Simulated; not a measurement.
## Ti2NCl2 MXene bilayer (AA) in a perpendicular field

What dipole does a perpendicular field induce in the Ti2NCl2 MXene bilayer (AA)? A positive field points along +c.

Program: an electronic-structure code. Level of theory: plane-wave DFT, PBE-D3(BJ), built-in PAW (set soft_1); PAW set soft_1, in the first sound run; inputs show where later runs differ. Results are calculated unless marked as measured.

This is a report of a sequence of runs, with most program output left out.

### Step 1. Set-up

The cell holds 10 atoms: 4 Cl, 4 Ti and 2 N. Cell: a = 3.029 Å, b = 3.029 Å, c = 60.601 Å, α = 90.0°, β = 90.0°, γ = 120.0°. Regions: layer 1: Ti2NCl2 MXene, 5 atoms (2 Cl, 2 Ti and 1 N); layer 2: Ti2NCl2 MXene, 5 atoms (2 Cl, 2 Ti and 1 N). Vacuum lies along c.

### Step 2. Relaxing the slab

The starting cell is a guess, so the in-plane lattice and the atoms are relaxed first, with the slab cut off from its images along the normal.

input.yaml

```yaml
crystal:
  lattice:
    - [3.02874, 0.0, 0.0]
    - [-1.51437, 2.6229657815, 0.0]
    - [0.0, 0.0, 60.6013324684]
  atoms:
    - { symbol: Cl, position: [0.3333333333, 0.6666666667, 0.37787948] }
    - { symbol: Ti, position: [0.6666666667, 0.3333333333, 0.406431212] }
    - { symbol: "N", position: [0.0, 0.0, 0.4261512423] }
    - { symbol: Ti, position: [0.3333333333, 0.6666666667, 0.4458712726] }
    - { symbol: Cl, position: [0.6666666667, 0.3333333333, 0.4744230046] }
    - { symbol: Cl, position: [0.3333333333, 0.6666666667, 0.5255769954] }
    - { symbol: Ti, position: [0.6666666667, 0.3333333333, 0.5541287274] }
    - { symbol: "N", position: [0.0, 0.0, 0.5738487577] }
    - { symbol: Ti, position: [0.3333333333, 0.6666666667, 0.593568788] }
    - { symbol: Cl, position: [0.6666666667, 0.3333333333, 0.62212052] }
  periodic: [true, true, false]
kpoints:
  mp_grid: { grid: [12, 12, 1] }
hamiltonian:
  xc: pbe
  dispersion: d3bj
  pseudopotentials: { kind: paw, paw: { folder: soft_1 } }
scf:
  occupations: { method: fermi_dirac, width: 0.05 }
  convergence: { dr2_threshold: 1.0e-09 }
relax:
  f_tol: 0.004
  max_steps: 90
  cell: {}
output:
  write_potential: true
  write_density: true
  volumetric_format: npy
```

On the command line:

```console
$ dft run input.yaml --threads 4 --pin off --max-ram 6144MiB --backend cpu --events-out ev --progress --plain --runs-dir out
```

Wall time 1.8 min (4 threads of Arm Neoverse V1, shared host); peak memory 1.3 GiB; 6.9 min of CPU time.

This run has no spin polarisation, although Ti can carry a moment.

The steps of the relaxation:

| step | energy less that of the first step (eV) | largest force component (eV/Å) | volume (Å³) |
| --- | --- | --- | --- |
| 1 | 0.0000 | 1.7173 | 481.43 |
| 2 | -1.0046 | 0.3668 | 525.47 |
| 3 | -1.0563 | 0.2866 | 537.94 |
| 4 | -1.0697 | 0.0873 | 537.11 |
| 5 | -1.0706 | 0.0461 | 536.35 |
| 6 | -1.0708 | 0.0035 | 536.42 |
| 7* | -1.0893 | 0.0035 | 536.42 |
| 8 | -1.0893 | 0.0041 | 537.03 |
| 9 | -1.0893 | 0.0008 | 537.14 |
| 10* | -1.0895 | 0.0008 | 537.14 |

Relaxation steps marked * repeat the geometry before them on a plane-wave basis chosen anew for their cell, so energy and pressure can jump there.

Forces are held to the 12 operations that the run works with; a distortion that breaks them can't arise in this run.

| cell as run | before | after | change |
| --- | --- | --- | --- |
| a (Å) | 3.029 | 3.199 | +5.6 % |
| b (Å) | 3.029 | 3.199 | +5.6 % |

The atoms that moved most (Å, along periodic axes as changes of fractional coordinates times the final cell, across vacuum about the mean position):

| atom | dx | dy | dz | length |
| --- | --- | --- | --- | --- |
| Cl1 | 0.000 | 0.000 | 0.493 | 0.493 |
| Cl10 | 0.000 | 0.000 | -0.493 | 0.493 |
| Ti2 | 0.000 | 0.000 | 0.442 | 0.442 |
| Ti9 | 0.000 | 0.000 | -0.442 | 0.442 |
| N3 | 0.000 | 0.000 | 0.263 | 0.263 |
| N8 | 0.000 | 0.000 | -0.263 | 0.263 |
| Ti7 | 0.000 | 0.000 | -0.085 | 0.085 |
| Ti4 | 0.000 | 0.000 | 0.085 | 0.085 |

Numbers from this step:

```yaml
energy_at_zero_smearing: -15104.5422 eV
```

The lattice constant a goes from 3.029 to 3.199 Å.

### Step 3. Atoms held, field 0

A sawtooth potential applies the field, turning back in the middle of the vacuum. With the dipole correction the typed value is the field outside the slab. The induced dipole is small, so the SCF threshold is tight.

The cell differs from the one that the last finished run ended in (c 60.601 → 31.816 Å).

input.yaml

```yaml
crystal:
  lattice:
    - [3.1991634229, 0.0, 0.0]
    - [-1.5995817114, 2.7705567951, 0.0]
    - [0.0, 0.0, 31.8157601643]
  atoms:
    - { symbol: Cl, position: [0.3333333333, 0.6666666667, 0.2828786725] }
    - { symbol: Ti, position: [0.6666666667, 0.3333333333, 0.3356756415] }
    - { symbol: "N", position: [0.0, 0.0, 0.3675883354] }
    - { symbol: Ti, position: [0.3333333333, 0.6666666667, 0.3995622616] }
    - { symbol: Cl, position: [0.6666666667, 0.3333333333, 0.4521312791] }
    - { symbol: Cl, position: [0.3333333333, 0.6666666667, 0.5478687209] }
    - { symbol: Ti, position: [0.6666666667, 0.3333333333, 0.6004377384] }
    - { symbol: "N", position: [0.0, 0.0, 0.6324116646] }
    - { symbol: Ti, position: [0.3333333333, 0.6666666667, 0.6643243585] }
    - { symbol: Cl, position: [0.6666666667, 0.3333333333, 0.7171213275] }
kpoints:
  mp_grid: { grid: [18, 18, 1] }
  band_path:
    path: [[0, 0, 0], [0.5, 0, 0], [0.33333333, 0.33333333, 0], [0, 0, 0]]
    npoints: 16
hamiltonian:
  xc: pbe
  dispersion: d3bj
  pseudopotentials: { kind: paw, paw: { folder: soft_1 } }
scf:
  occupations: { method: fermi_dirac, width: 0.02585 }
  convergence: { dr2_threshold: 1.0e-10 }
efield:
  axis: 3
  dipole_correction: true
  ramp_position: 0.97
  ramp_width: 0.06
  amplitude: 0
output:
  dos: { projected: true, e_range: [-6, 5] }
  bader: true
  write_potential: true
  write_density: true
  volumetric_format: npy
  elf: true
```

The job ended after 59 s (4 threads; peak memory 1 GiB; 3.9 min of CPU time).

Numbers from this step:

```
energy at zero smearing   : -15104.5532 eV
work function, upper face : 4.277 eV
dipole along the normal   : 2.64e-7 e·Å
```

Running mean over a fixed 2.5 Å (it still follows the layers) of the planar mean; the ramp of the sawtooth is left out. The electron's electrostatic potential energy less the Fermi level by z:

| z (Å) | electron's electrostatic potential energy less the Fermi level (eV) |
| --- | --- |
| 3.5 | 4.28 |
| 4.0 | 4.28 |
| 4.5 | 4.28 |
| 5.0 | 4.28 |
| 5.5 | 4.27 |
| 6.0 | 4.26 |
| 6.5 | 4.20 |
| 7.0 | 3.81 |
| 7.5 | 2.15 |
| 8.0 | -0.405 |
| 8.5 | -2.56 |
| 9.0 | -4.71 |
| 9.5 | -7.54 |
| 10.0 | -9.11 |
| 10.5 | -9.55 |
| 11.0 | -10.4 |
| 11.5 | -11.5 |
| 12.0 | -11.3 |
| 12.5 | -10.1 |
| 13.0 | -9.51 |
| 13.5 | -8.95 |
| 14.0 | -7.01 |
| 14.5 | -4.22 |
| 15.0 | -2.30 |
| 15.5 | -0.473 |
| 16.0 | 0.130 |
| 16.5 | -1.11 |
| 17.0 | -2.93 |
| 17.5 | -5.18 |
| 18.0 | -7.95 |
| 18.5 | -9.25 |
| 19.0 | -9.63 |
| 19.5 | -10.6 |
| 20.0 | -11.5 |
| 20.5 | -11.2 |
| 21.0 | -9.97 |
| 21.5 | -9.43 |
| 22.0 | -8.73 |
| 22.5 | -6.53 |
| 23.0 | -3.79 |
| 23.5 | -1.86 |
| 24.0 | 0.548 |
| 24.5 | 2.93 |
| 25.0 | 4.03 |
| 25.5 | 4.23 |
| 26.0 | 4.27 |
| 26.5 | 4.28 |
| 27.0 | 4.28 |
| 27.5 | 4.28 |
| 28.0 | 4.28 |
| 28.5 | 4.28 |

The density of states has structure finer than the step of the table below, so its rows give means over 0.2 eV, whole bins alone (the curve runs from -6 to 1.25 eV). Peaks (eV: height): -5.53: 15.3, -5.34: 33.5, -4.84: 15.9, -4.57: 35.6, -1.23: 5.48, 1.17: 16.6.

Density of states against energy, zero at the Fermi level; means over each step:

| energy (eV) | density of states (states/eV a cell) |
| --- | --- |
| -5.8 | 6.70 |
| -5.6 | 11.3 |
| -5.4 | 16.0 |
| -5.2 | 9.72 |
| -5.0 | 10.1 |
| -4.8 | 11.5 |
| -4.6 | 17.2 |
| -4.4 | 11.2 |
| -4.2 | 9.35 |
| -4.0 | 7.46 |
| -3.8 | 4.78 |
| -3.6 | 3.66 |
| -3.4 | 1.48 |
| -3.2 | 1.11 |
| -3.0 | 0.627 |
| -2.8 | 0 |
| -2.6 | 0 |
| -2.4 | 0 |
| -2.2 | 0.508 |
| -2.0 | 2.01 |
| -1.8 | 2.27 |
| -1.6 | 2.56 |
| -1.4 | 3.15 |
| -1.2 | 4.27 |
| -1.0 | 2.66 |
| -0.8 | 1.87 |
| -0.6 | 1.64 |
| -0.4 | 3.88 |
| -0.2 | 3.71 |
| 0.0 | 3.32 |
| 0.2 | 2.57 |
| 0.4 | 4.47 |
| 0.6 | 4.79 |
| 0.8 | 4.43 |
| 1.0 | 7.31 |

Projected DOS per atom over height of the atomic layer and energy from the Fermi level. Layers: Cl Ti N Ti Cl Cl Ti N Ti Cl from below.

Ten even steps from '0' (0.00 states/eV) to '9' (2.10 states/eV), each cell a mean:
```
0919009190
0504004050
0505005050
0302002030
0404004040
0202002020
0202002020
0303003030
0202002020
0202002020
0000000000
0000000000
0000000000
1000000001
2000220002
5010550105
7121881217
8292882928
8162882618
6293663926
7393663937
4121551214
```
Columns: height of the atomic layer (Å) from 9 to 22.8 (not evenly spaced); rows upwards: energy from the Fermi level (eV) from -5.96 to 1.24.

Electronic bands along the path, in eV, zero at the Fermi level:

| point | band 41 | band 42 | band 43 | band 44 | band 45 | band 46 | band 47 | band 48 |
| --- | --- | --- | --- | --- | --- | --- | --- | --- |
| Γ | -0.74 | -0.74 | -0.74 | -0.74 | 0.41 | 0.43 | 1.22 | 1.22 |
| halfway | -1.56 | -1.52 | 0.13 | 0.14 | 0.42 | 0.50 | 1.12 | 1.26 |
| M | -2.20 | -2.17 | 1.06 | 1.06 | 1.22 | 1.24 | 1.73 | 1.74 |
| halfway | -1.40 | -1.38 | 0.60 | 0.61 | 0.78 | 0.81 | 1.61 | 1.63 |
| K | -0.06 | -0.06 | -0.05 | -0.04 | -0.04 | 0.04 | 1.79 | 1.82 |
| halfway | -1.24 | -1.15 | -0.42 | -0.41 | 0.98 | 1.02 | 1.25 | 1.33 |
| Γ | -0.74 | -0.74 | -0.74 | -0.74 | 0.41 | 0.43 | 1.22 | 1.22 |

Valence density in the ca plane at fractional y = 0.333, with atoms of Ti and Cl within 0.2 Å of it. It is the smooth field of the valence electrons, not physical close to the nuclei.

Ten steps, logarithmic in the rise over the least value, from '0' (0 e/Å³) to '9' (10 e/Å³), each cell a mean:
```
00000000000000122223554322223455431001222235
00000000000000011137997322123565642000111268
00000000000000001148998421124554652100011379
00000000000000011236886322123566542000111258
00000000000000122223443322222445421001222234
00000000000001234322223333332222210012333322
00000000000001234332223443432111100012344322
00000000000001233322223333322222210011333322
```
Columns run along c (16.0 Å, from fractional 0.10 to 0.60 of the cell), rows up along a (3.2 Å). Atoms in or near the plane, at fractional coordinates: Ti at (0.34, 0.67), Cl at (0.45, 0.67), Ti at (0.60, 0.67).

ELF in the ca plane at fractional y = 0.333, with atoms of Ti and Cl within 0.2 Å of it. It is the smooth field of the valence electrons, not physical close to the nuclei.

Values, 5 rows by 16 columns, each cell a mean:
```
0.00 0.00 0.00 0.00 0.00 0.02 0.18 0.32 0.34 0.37 0.23 0.31 0.81 0.78 0.09 0.30
0.00 0.00 0.00 0.00 0.00 0.00 0.02 0.06 0.55 0.59 0.19 0.46 0.54 0.82 0.16 0.05
0.00 0.00 0.00 0.00 0.00 0.02 0.19 0.32 0.36 0.38 0.22 0.32 0.80 0.78 0.10 0.30
0.00 0.00 0.00 0.00 0.00 0.09 0.57 0.75 0.24 0.36 0.30 0.14 0.38 0.26 0.17 0.73
0.00 0.00 0.00 0.00 0.00 0.09 0.59 0.76 0.24 0.37 0.30 0.13 0.36 0.24 0.18 0.75
```
Columns run along c (16.0 Å, from fractional 0.06 to 0.56 of the cell), rows up along a (3.2 Å). Atoms in or near the plane, at fractional coordinates: Ti at (0.34, 0.67), Cl at (0.45, 0.67).

Electrostatic potential energy in the ca plane at fractional y = 0.333, with atoms of Ti and Cl within 0.2 Å of it. With pseudopotentials it is smooth inside the atoms' cores, unlike the true potential.

Values in eV, 5 rows by 16 columns, each cell a mean:
```
  0   2 -15 -11   7   6   1 -25 -10   2  -2 -22   3   8   8   8
 -2   3 -30 -27   7   7  -3 -37 -20   4 -10 -38  -4   8   8   8
  0   2 -15 -12   7   6   0 -25 -10   2  -3 -23   3   8   8   8
 -1  -6   3   6   8   3   1   0   1  -6  -1   4   7   8   8   8
 -1  -6   3   6   8   3   1   1   1  -5   0   5   7   8   8   8
```
Columns run along c (16.0 Å, from fractional 0.36 to 0.87 of the cell; values clipped at the 3rd and 97th percentile), rows up along a (3.2 Å). Atoms in or near the plane, at fractional coordinates: Cl at (0.45, 0.67), Ti at (0.60, 0.67), Cl at (0.72, 0.67).

The work function of the upper face is 4.28 eV.

### Step 4. Atoms held, field 0.05 V/Å

input.yaml, as its differences from that of step 3:

```diff
@@ -33,6 +33,4 @@
   ramp_width: 0.06
-  amplitude: 0
+  amplitude: 0.05
 output:
-  dos: { projected: true, e_range: [-6, 5] }
-  bader: true
   write_potential: true
@@ -40,2 +38 @@
   volumetric_format: npy
-  elf: true
```

It took 39 s on 4 threads; peak memory 0.95 GiB.

The dipole is 0.0373 e·Å.

### Step 5. Atoms held, field -0.05 V/Å

input.yaml, as its differences from that of step 4:

```diff
@@ -33,3 +33,3 @@
   ramp_width: 0.06
-  amplitude: 0.05
+  amplitude: -0.05
 output:
```

It took 40 s on 4 threads; peak memory 0.95 GiB.

The dipole is -0.0373 e·Å.

### Step 6. Atoms held, field 0.1 V/Å

input.yaml, as its differences from that of step 5:

```diff
@@ -31,5 +31,5 @@
   dipole_correction: true
-  ramp_position: 0.97
-  ramp_width: 0.06
-  amplitude: -0.05
+  ramp_position: 0.9598
+  ramp_width: 0.0805
+  amplitude: 0.1
 output:
```

The job ended after 41 s (4 threads; peak memory 0.95 GiB).

The dipole is 0.0745 e·Å.

### Step 7. Atoms held, field 0.2 V/Å

input.yaml, as its differences from that of step 6:

```diff
@@ -33,3 +33,3 @@
   ramp_width: 0.0805
-  amplitude: 0.1
+  amplitude: 0.2
 output:
```

Elapsed: 41 s, on 4 threads; peak memory 0.95 GiB.

The dipole is 0.149 e·Å.

### Step 8. Single point, field 0.3 V/Å

input.yaml, as its differences from that of step 7:

```diff
@@ -31,6 +31,8 @@
   dipole_correction: true
-  ramp_position: 0.9598
-  ramp_width: 0.0805
-  amplitude: 0.2
+  ramp_position: 0.9575
+  ramp_width: 0.085
+  amplitude: 0.3
 output:
+  dos: { projected: true, e_range: [-6, 5] }
+  bader: true
   write_potential: true
@@ -38 +40,2 @@
   volumetric_format: npy
+  elf: true
```

Run time: 62 s. Hardware: 4 threads; peak memory 0.99 GiB.

The dipole is 0.224 e·Å.

### Step 9. Response, atoms held

This step: plane-wave DFT, PBE-D3(BJ), built-in PAW (set soft_1); response to a field along the normal, atoms held; PAW set soft_1.

The dipoles give the slope, and the difference of two potentials shows where the field is screened.

This step gave:

| Quantity | Value |
| --- | --- |
| equivalent conductor thickness p/(ε₀AE) | 15.21 Å |
| distance between the outer atoms | 13.82 Å |

Dipole of the cell against applied field:

| applied field (V/Å) | dipole of the cell (e·Å) |
| --- | --- |
| -0.050 | -0.0373 |
| 0.000 | 2.6e-7 |
| 0.050 | 0.0373 |
| 0.100 | 0.0745 |
| 0.200 | 0.149 |
| 0.300 | 0.224 |

(Continued in part 2 of 2.)

[Logs are printed without paths, hosts, clocks, repeated set-up lines and the standing remarks that a program may print on its own settings, such as how far it seeks lower states.]

[Hosts, paths, dates, database ids (printed as entryN), source tags and the programs' standing remarks are cut or masked in the printed files.]

[Maps of the electrostatic potential energy from the program leave out the sawtooth potential of an applied field or a dipole correction, so their vacuum need not be flat; planar profiles and work functions include it.]

[The density of states shown here was stored with 400 of the rows of the run's finer table, so its peaks can read low, often by over a quarter, or be missed, and its means over a window can be off by a tenth or more.]
